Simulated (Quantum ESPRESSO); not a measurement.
# Easy axis of FePt with Quantum ESPRESSO

Aim: the energy of FePt with its moments along several crystal axes.

Method: PBE; plane waves with PseudoDojo 0.4.1 SR PBE standard potentials, then spin–orbit coupling on the fully relativistic files of the same set, in Quantum ESPRESSO 7.5.

### Step 1. The starting structure

Symmetry: P4/mmm, No. 123, tetragonal system. Conventional cell: a = 2.724 Å, b = 2.724 Å, c = 3.713 Å, α = 90.00°, β = 90.00°, γ = 90.00°. Nearest to Fe lie 8 Pt at 2.68 Å and 4 Fe at 2.72 Å. Nearest to Pt lie 8 Fe at 2.68 Å and 4 Pt at 2.72 Å. Farther neighbours are not listed.

The cell was typed by rule, not taken from a database of measured structures.

### Step 2. Collinear run on scalar-relativistic files

The input, pw.in:

```
&CONTROL
  calculation = 'scf'
  prefix = 'pwscf'
  outdir = './tmp'
  pseudo_dir = './pseudo'
  disk_io = 'low'
/
&SYSTEM
  ibrav = 0
  celldm(1) = 8
  nat = 2
  ntyp = 2
  ecutwfc = 72
  nbnd = 26
  occupations = 'smearing'
  smearing = 'fd'
  degauss = 0.00734986
  nspin = 2
  starting_magnetization(1) = 0.175
  starting_magnetization(2) = 0
/
&ELECTRONS
  conv_thr = 4d-11
  electron_maxstep = 150
  mixing_beta = 0.3
/
ATOMIC_SPECIES
Fe     55.8450 Fe.upf
Pt    195.0840 Pt.upf
CELL_PARAMETERS alat
   0.6434045022820    0.0000000000000    0.0000000000000
   0.0000000000000    0.6434045022820    0.0000000000000
   0.0000000000000    0.0000000000000    0.8770691375919
ATOMIC_POSITIONS crystal
Fe      0.0000000000    0.0000000000    0.0000000000
Pt      0.5000000000    0.5000000000    0.5000000000
K_POINTS automatic
8 8 8 0 0 0
```

Command:

```bash
$ OMP_NUM_THREADS=1 mpirun -n 8 pw.x -nk 8 -in pw.in > pw.out
```

Numbers of over 12 decimals in the logs are rounded to 6 here.

Output:

```text
Program PWSCF v.7.5 starts

     Message from routine setup:
     using ibrav=0 with symmetry is DISCOURAGED, use correct ibrav instead

     K-points division:     npool     =       8
     Subspace diagonalization in iterative solution of the eigenvalue problem:

     G-vector sticks info
     --------------------
     sticks:   dense  smooth     PW     G-vecs:    dense   smooth      PW
     Sum         601     601    185                15301    15301    2637

     Using Slab Decomposition

     bravais-lattice index     =            0
     lattice parameter (alat)  =       8.0000  a.u.
     unit-cell volume          =     185.8968 (a.u.)^3
     number of atoms/cell      =            2
     number of atomic types    =            2
     number of electrons       =        34.00
     number of Kohn-Sham states=           26
     kinetic-energy cutoff     =      72.0000  Ry
     charge density cutoff     =     288.0000  Ry
     scf convergence threshold =      4.0E-11
     mixing beta               =       0.3000
     number of iterations used =            8  plain     mixing
     Exchange-correlation= PBE
                           (   1   4   3   4   0   0   0)

     celldm(1)=   8.000000  celldm(2)=   0.000000  celldm(3)=   0.000000
     celldm(4)=   0.000000  celldm(5)=   0.000000  celldm(6)=   0.000000

     crystal axes: (cart. coord. in units of alat)
               a(1) = (   0.643405   0.000000   0.000000 )
               a(2) = (   0.000000   0.643405   0.000000 )
               a(3) = (   0.000000   0.000000   0.877069 )

     reciprocal axes: (cart. coord. in units 2 pi/alat)
               b(1) = (  1.554232  0.000000  0.000000 )
               b(2) = (  0.000000  1.554232  0.000000 )
               b(3) = (  0.000000  0.000000  1.140161 )

     PseudoPot. # 1 for Fe read from file:
     Fe.upf
     Pseudo is Norm-conserving + core correction, Zval = 16.0
     Generated using ONCVPSP code by D. R. Hamann
     Using radial grid of 1426 points,  6 beta functions with:
                l(1) =   0
                l(2) =   0
                l(3) =   1
                l(4) =   1
                l(5) =   2
                l(6) =   2

     PseudoPot. # 2 for Pt read from file:
     Pt.upf
     Pseudo is Norm-conserving + core correction, Zval = 18.0
     Generated using ONCVPSP code by D. R. Hamann
     Using radial grid of 1374 points,  8 beta functions with:
                l(1) =   0
                l(2) =   0
                l(3) =   1
                l(4) =   1
                l(5) =   2
                l(6) =   2
                l(7) =   3
                l(8) =   3

     atomic species   valence    mass     pseudopotential
     Fe               16.00    55.84500     Fe( 1.00)
     Pt               18.00   195.08400     Pt( 1.00)

     Starting magnetic structure
     atomic species   magnetization
     Fe              0.175
     Pt              0.000

     16 Sym. Ops., with inversion, found

   Cartesian axes

     site n.     atom                  positions (alat units)
         1        Fe     tau(   1) = (   0.0000000   0.0000000   0.0000000  )
         2        Pt     tau(   2) = (   0.3217023   0.3217023   0.4385346  )

     number of k points=    75  Fermi-Dirac smearing, width (Ry)=  0.0073
                       cart. coord. in units 2pi/alat
        k(    1) = (   0.0000000   0.0000000   0.0000000), wk =   0.0019531
        k(    2) = (   0.0000000   0.0000000   0.1425201), wk =   0.0039062
        k(    3) = (   0.0000000   0.0000000   0.2850402), wk =   0.0039062
        k(    4) = (   0.0000000   0.0000000   0.4275604), wk =   0.0039062
        k(    5) = (   0.0000000   0.0000000  -0.5700805), wk =   0.0019531
        [... 70 further k-points ...]

     Dense  grid:    15301 G-vectors     FFT dimensions: (  27,  27,  40)

     Generating pointlists ...
     new r_m :   0.2607 (alat units)  2.0853 (a.u.) for type    1
     new r_m :   0.2607 (alat units)  2.0853 (a.u.) for type    2

     Initial potential from superposition of free atoms

     starting charge      33.9995, renormalised to      34.0000
     Starting wfcs are   20 randomized atomic wfcs +    6 random wfcs

     Self-consistent Calculation

     iteration #  1     ecut=    72.00 Ry     beta= 0.30
     Davidson diagonalization with overlap
     ethr =  1.00E-02,  avg # of iterations =  4.3

     total energy              =    -510.86712976 Ry
     estimated scf accuracy    <       2.52963477 Ry

     total magnetization       =     1.57 Bohr mag/cell
     absolute magnetization    =     1.65 Bohr mag/cell

     iteration #  2     ecut=    72.00 Ry     beta= 0.30
     Davidson diagonalization with overlap
     ethr =  7.44E-03,  avg # of iterations =  1.9

     total energy              =    -511.45177763 Ry
     estimated scf accuracy    <       6.37790240 Ry

     total magnetization       =     1.87 Bohr mag/cell
     absolute magnetization    =     1.94 Bohr mag/cell

     iteration #  3     ecut=    72.00 Ry     beta= 0.30
     Davidson diagonalization with overlap
     ethr =  7.44E-03,  avg # of iterations =  1.2

     total energy              =    -511.85601592 Ry
     estimated scf accuracy    <       0.27960117 Ry

     total magnetization       =     3.19 Bohr mag/cell
     absolute magnetization    =     3.22 Bohr mag/cell

     [... further iterations left out ...]

     iteration # 12     ecut=    72.00 Ry     beta= 0.30
     Davidson diagonalization with overlap
     ethr =  7.03E-10,  avg # of iterations =  1.8

     total energy              =    -511.88941465 Ry
     estimated scf accuracy    <       0.00000001 Ry

     total magnetization       =     3.38 Bohr mag/cell
     absolute magnetization    =     3.56 Bohr mag/cell

     iteration # 13     ecut=    72.00 Ry     beta= 0.30
     Davidson diagonalization with overlap
     ethr =  3.08E-11,  avg # of iterations =  2.0

     total energy              =    -511.88941465 Ry
     estimated scf accuracy    <          1.4E-09 Ry

     total magnetization       =     3.38 Bohr mag/cell
     absolute magnetization    =     3.56 Bohr mag/cell

     iteration # 14     ecut=    72.00 Ry     beta= 0.30
     Davidson diagonalization with overlap
     ethr =  4.01E-12,  avg # of iterations =  2.0

     total energy              =    -511.88941466 Ry
     estimated scf accuracy    <          5.9E-11 Ry

     total magnetization       =     3.38 Bohr mag/cell
     absolute magnetization    =     3.56 Bohr mag/cell

     iteration # 15     ecut=    72.00 Ry     beta= 0.30
     Davidson diagonalization with overlap
     ethr =  1.75E-13,  avg # of iterations =  2.5

     Magnetic moment per site  (integrated on atomic sphere of radius R)
     atom   1 (R=0.261)  charge= 14.7134  magn=  3.0411
     atom   2 (R=0.261)  charge= 15.7959  magn=  0.4064

     End of self-consistent calculation

     Number of k-points >= 100: set verbosity='high' to print the bands.

     the Fermi energy is    20.7506 ev

!    total energy              =    -511.88941466 Ry
     estimated scf accuracy    <          2.5E-11 Ry
     smearing contrib. (-TS)   =      -0.00313692 Ry
     internal energy E=F+TS    =    -511.88627774 Ry

     The total energy is F=E-TS. E is the sum of the following terms:
     one-electron contribution =    -162.16835639 Ry
     hartree contribution      =     102.64790190 Ry
     xc contribution           =     -83.18483316 Ry
     ewald contribution        =    -369.18099009 Ry

     total magnetization       =     3.38 Bohr mag/cell
     absolute magnetization    =     3.56 Bohr mag/cell

     convergence has been achieved in  15 iterations

=------------------------------------------------------------------------------=
   JOB DONE.
=------------------------------------------------------------------------------=
```

Wall time 31 s (8 MPI ranks of Arm Neoverse N1, shared host); peak memory 0.54 GiB; 4.2 min of CPU time.

Spin moment in the atom's sphere by atom:

```csv
atom,spin moment in the atom's sphere (μB)
Fe1,3.04
Pt2,0.41
```

Read from the output:

```yaml
smearing_term_ts: 0.04268 eV
magnetization: 3.381 μB
absolute_magnetization: 3.558 μB
final_state: ferromagnetic
```

### Step 3. One pass along [001] on 6×6×6

Each pass runs in a folder of its own that holds a copy of a collinear save from that input. The collinear spin density is turned to the axis, and its potential is diagonalised once with spin–orbit coupling on fully relativistic PseudoDojo files; the sums over occupied states, with the smearing term, are then compared.

The input, pass.in:

```
&CONTROL
  calculation = 'nscf'
  prefix = 'pwscf'
  outdir = './tmp'
  pseudo_dir = './pseudo_fr'
  disk_io = 'low'
/
&SYSTEM
  ibrav = 0
  celldm(1) = 8
  nat = 2
  ntyp = 2
  ecutwfc = 72
  nbnd = 48
  occupations = 'smearing'
  smearing = 'fd'
  degauss = 0.00734986
  noncolin = .true.
  lspinorb = .true.
  lforcet = .true.
  starting_magnetization(1) = 0.175
  angle1(1) = 0
  angle2(1) = 0
  starting_magnetization(2) = 0
  angle1(2) = 0
  angle2(2) = 0
/
&ELECTRONS
  conv_thr = 4d-11
  electron_maxstep = 150
  mixing_beta = 0.3
  startingpot = 'file'
  startingwfc = 'random'
  diago_thr_init = 1d-09
  diago_full_acc = .true.
/
ATOMIC_SPECIES
Fe     55.8450 Fe.upf
Pt    195.0840 Pt.upf
CELL_PARAMETERS alat
   0.6434045022820    0.0000000000000    0.0000000000000
   0.0000000000000    0.6434045022820    0.0000000000000
   0.0000000000000    0.0000000000000    0.8770691375919
ATOMIC_POSITIONS crystal
Fe      0.0000000000    0.0000000000    0.0000000000
Pt      0.5000000000    0.5000000000    0.5000000000
K_POINTS automatic
6 6 6 0 0 0
```

Command:

```bash
$ OMP_NUM_THREADS=1 mpirun -n 8 pw.x -nk 8 -in pass.in > pass.out
```

Output:

```text
[banner, memory and clock lines left out]
Program PWSCF v.7.5 starts

     Fixed quantization axis for GGA:     0.000000    0.000000    1.000000
     Message from routine setup:
     using ibrav=0 with symmetry is DISCOURAGED, use correct ibrav instead

     bravais-lattice index     =            0
     lattice parameter (alat)  =       8.0000  a.u.
     unit-cell volume          =     185.8968 (a.u.)^3
     number of atoms/cell      =            2
     number of atomic types    =            2
     number of electrons       =        34.00
     number of Kohn-Sham states=           48
     kinetic-energy cutoff     =      72.0000  Ry
     charge density cutoff     =     288.0000  Ry
     Exchange-correlation= PBE
                           (   1   4   3   4   0   0   0)
     Noncollinear calculation with spin-orbit

     [... lines left out ...]
     PseudoPot. # 1 for Fe read from file:
     Fe.upf
     Pseudo is Norm-conserving + core correction, Zval = 16.0

     PseudoPot. # 2 for Pt read from file:
     Pt.upf
     Pseudo is Norm-conserving + core correction, Zval = 18.0

     atomic species   valence    mass     pseudopotential
     Fe               16.00    55.84500     Fe( 1.00)
     Pt               18.00   195.08400     Pt( 1.00)

     16 Sym. Ops., with inversion, found

   Cartesian axes

     site n.     atom                  positions (alat units)
         1        Fe     tau(   1) = (   0.0000000   0.0000000   0.0000000  )
         2        Pt     tau(   2) = (   0.3217023   0.3217023   0.4385346  )

     number of k points=    40  Fermi-Dirac smearing, width (Ry)=  0.0073

     Dense  grid:    15301 G-vectors     FFT dimensions: (  27,  27,  40)

     Generating pointlists ...
     new r_m :   0.2607 (alat units)  2.0853 (a.u.) for type    1
     new r_m :   0.2607 (alat units)  2.0853 (a.u.) for type    2
     Message from routine read_rhog:
     some spin components not found

 -----------
Spin angles Theta, Phi (degree) =   0.0000  0.0000
 -----------

     The potential is recalculated from file :
     [... lines left out ...]
     Starting wfcs are random

     Band Structure Calculation
     Davidson diagonalization with overlap

     ethr =  1.00E-09,  avg # of iterations = 33.3

     End of band structure calculation

------
 eband, Ef (eV) =   -368.156040        20.808069
------
     [... lines left out ...]
     the Fermi energy is    20.8081 ev
     (compare with:    20.7506 eV, computed in scf)
```

The job ended after 25 s (8 MPI ranks; peak memory 0.62 GiB; 3.4 min of CPU time).

### Step 4. One pass along [100] on 6×6×6

pass.in: that of step 3 with these lines changed.

```diff
@@ -21,6 +21,6 @@
   starting_magnetization(1) = 0.175
-  angle1(1) = 0
+  angle1(1) = 90
   angle2(1) = 0
   starting_magnetization(2) = 0
-  angle1(2) = 0
+  angle1(2) = 90
   angle2(2) = 0
```

Output:

```text
     [... lines left out ...]
Program PWSCF v.7.5 starts
     [... lines left out ...]
     number of atoms/cell      =            2
     [... lines left out ...]
     number of electrons       =        34.00
     number of Kohn-Sham states=           48
     kinetic-energy cutoff     =      72.0000  Ry
     charge density cutoff     =     288.0000  Ry
     [... lines left out ...]
     Noncollinear calculation with spin-orbit
     [... lines left out ...]
      8 Sym. Ops., with inversion, found
     [... lines left out ...]
     number of k points=    64  Fermi-Dirac smearing, width (Ry)=  0.0073
     [... lines left out ...]
Spin angles Theta, Phi (degree) =  90.0000  0.0000
     [... lines left out ...]
 eband, Ef (eV) =   -368.154925        20.806718
     [... lines left out ...]
     the Fermi energy is    20.8067 ev
     (compare with:    20.7506 eV, computed in scf)
```

Wall time 40 s (8 MPI ranks); peak memory 0.68 GiB.

### Step 5. One pass along [001] on 8×8×8

pass.in: that of step 4 with these lines changed.

```diff
@@ -21,6 +21,6 @@
   starting_magnetization(1) = 0.175
-  angle1(1) = 90
+  angle1(1) = 0
   angle2(1) = 0
   starting_magnetization(2) = 0
-  angle1(2) = 90
+  angle1(2) = 0
   angle2(2) = 0
@@ -47,2 +47,2 @@
 K_POINTS automatic
-6 6 6 0 0 0
+8 8 8 0 0 0
```

Output:

```text
     [... lines left out ...]
Program PWSCF v.7.5 starts
     [... lines left out ...]
     number of atoms/cell      =            2
     [... lines left out ...]
     number of electrons       =        34.00
     number of Kohn-Sham states=           48
     kinetic-energy cutoff     =      72.0000  Ry
     charge density cutoff     =     288.0000  Ry
     [... lines left out ...]
     Noncollinear calculation with spin-orbit
     [... lines left out ...]
     16 Sym. Ops., with inversion, found
     [... lines left out ...]
     number of k points=    75  Fermi-Dirac smearing, width (Ry)=  0.0073
     [... lines left out ...]
Spin angles Theta, Phi (degree) =   0.0000  0.0000
     [... lines left out ...]
 eband, Ef (eV) =   -368.149700        20.806968
     [... lines left out ...]
     the Fermi energy is    20.8070 ev
     (compare with:    20.7506 eV, computed in scf)
```

The job ended after 49 s (8 MPI ranks; peak memory 0.7 GiB).

### Step 6. One pass along [100] on 8×8×8

pass.in: that of step 5 with these lines changed.

```diff
@@ -21,6 +21,6 @@
   starting_magnetization(1) = 0.175
-  angle1(1) = 0
+  angle1(1) = 90
   angle2(1) = 0
   starting_magnetization(2) = 0
-  angle1(2) = 0
+  angle1(2) = 90
   angle2(2) = 0
```

Output:

```text
     [... lines left out ...]
Program PWSCF v.7.5 starts
     [... lines left out ...]
     number of atoms/cell      =            2
     [... lines left out ...]
     number of electrons       =        34.00
     number of Kohn-Sham states=           48
     kinetic-energy cutoff     =      72.0000  Ry
     charge density cutoff     =     288.0000  Ry
     [... lines left out ...]
     Noncollinear calculation with spin-orbit
     [... lines left out ...]
      8 Sym. Ops., with inversion, found
     [... lines left out ...]
     number of k points=   125  Fermi-Dirac smearing, width (Ry)=  0.0073
     [... lines left out ...]
Spin angles Theta, Phi (degree) =  90.0000  0.0000
     [... lines left out ...]
     the Fermi energy is    20.8021 ev
     (compare with:    20.7506 eV, computed in scf)
```

The job ended after 76 s (8 MPI ranks; peak memory 0.84 GiB).

### Step 7. One pass along [001] on 11×11×11

pass.in: that of step 6 with these lines changed.

```diff
@@ -21,6 +21,6 @@
   starting_magnetization(1) = 0.175
-  angle1(1) = 90
+  angle1(1) = 0
   angle2(1) = 0
   starting_magnetization(2) = 0
-  angle1(2) = 90
+  angle1(2) = 0
   angle2(2) = 0
@@ -47,2 +47,2 @@
 K_POINTS automatic
-8 8 8 0 0 0
+11 11 11 0 0 0
```

Output:

```text
     [... lines left out ...]
Program PWSCF v.7.5 starts
     [... lines left out ...]
     number of atoms/cell      =            2
     [... lines left out ...]
     number of electrons       =        34.00
     number of Kohn-Sham states=           48
     kinetic-energy cutoff     =      72.0000  Ry
     charge density cutoff     =     288.0000  Ry
     [... lines left out ...]
     Noncollinear calculation with spin-orbit
     [... lines left out ...]
     16 Sym. Ops., with inversion, found
     [... lines left out ...]
     number of k points=   126  Fermi-Dirac smearing, width (Ry)=  0.0073
     [... lines left out ...]
Spin angles Theta, Phi (degree) =   0.0000  0.0000
     [... lines left out ...]
     the Fermi energy is    20.8324 ev
     (compare with:    20.7506 eV, computed in scf)
```

Wall time 75 s (8 MPI ranks); peak memory 0.84 GiB.

### Step 8. One pass along [100] on 11×11×11

pass.in: that of step 7 with these lines changed.

```diff
@@ -21,6 +21,6 @@
   starting_magnetization(1) = 0.175
-  angle1(1) = 0
+  angle1(1) = 90
   angle2(1) = 0
   starting_magnetization(2) = 0
-  angle1(2) = 0
+  angle1(2) = 90
   angle2(2) = 0
```

Output:

```text
     [... lines left out ...]
Program PWSCF v.7.5 starts
     [... lines left out ...]
     number of atoms/cell      =            2
     [... lines left out ...]
     number of electrons       =        34.00
     number of Kohn-Sham states=           48
     kinetic-energy cutoff     =      72.0000  Ry
     charge density cutoff     =     288.0000  Ry
     [... lines left out ...]
     Noncollinear calculation with spin-orbit
     [... lines left out ...]
      8 Sym. Ops., with inversion, found
     [... lines left out ...]
     number of k points=   216  Fermi-Dirac smearing, width (Ry)=  0.0073
     [... lines left out ...]
Spin angles Theta, Phi (degree) =  90.0000  0.0000
     [... lines left out ...]
     the Fermi energy is    20.8267 ev
     (compare with:    20.7506 eV, computed in scf)
```

It took 2.1 min on 8 MPI ranks; peak memory 1.1 GiB; 17 min of CPU time.

### Step 9. The smearing term

The sum of energies times occupations is what pw.x prints as eband (for fewer than 100 k points). With Fermi–Dirac smearing the quantity to compare holds −TS as well, computed here from the energies and weights in the run's XML file (meV a cell, from the first axis, mesh 11×11×11):

```csv
axis,plain sum,−TS,free energy
[001],0.0000,0.0000,0.0000
[100],2.6142,-0.1022,2.5120
```

### Step 10. Shares of the atoms

projwfc.x runs in the folder of each pass; ef_0 is the Fermi energy of the pass along the first axis on this mesh. The input for the second axis:

The input, projwfc.in:

```
&PROJWFC
  prefix = 'pwscf'
  outdir = './tmp'
  lsym = .false.
  filproj = 'proj'
  lforcet = .true.
  ef_0 = 20.83239791
  ngauss = -99
  degauss = 0.00734986
  DeltaE = 0.05
/
```

Command:

```bash
$ OMP_NUM_THREADS=1 mpirun -n 8 projwfc.x -nk 8 -in projwfc.in > projwfc.out
```

The job ended after 6.4 s (8 MPI ranks; peak memory 0.5 GiB).

The plain sum projected on atomic orbitals, with energies counted from the first axis' chemical potential (meV, from the first axis):

```csv
atom,[100]
Fe1,0.986
Pt2,1.111
```

(Continued in part 2 of 2.)

[Logs and program files are shortened in this print: banners, set-up blocks, solver, clock and traceback lines can be left out without a mark of their own.]

[Logs are printed without paths, hosts, clocks, repeated set-up lines and the standing remarks that a program may print on its own settings, such as how far it seeks lower states.]

[Hosts, paths, dates, database ids (printed as entryN), source tags and the programs' standing remarks are cut or masked in the printed files.]

[Where a cell is said to come from a database of computed structures, the database is the Materials Project.]
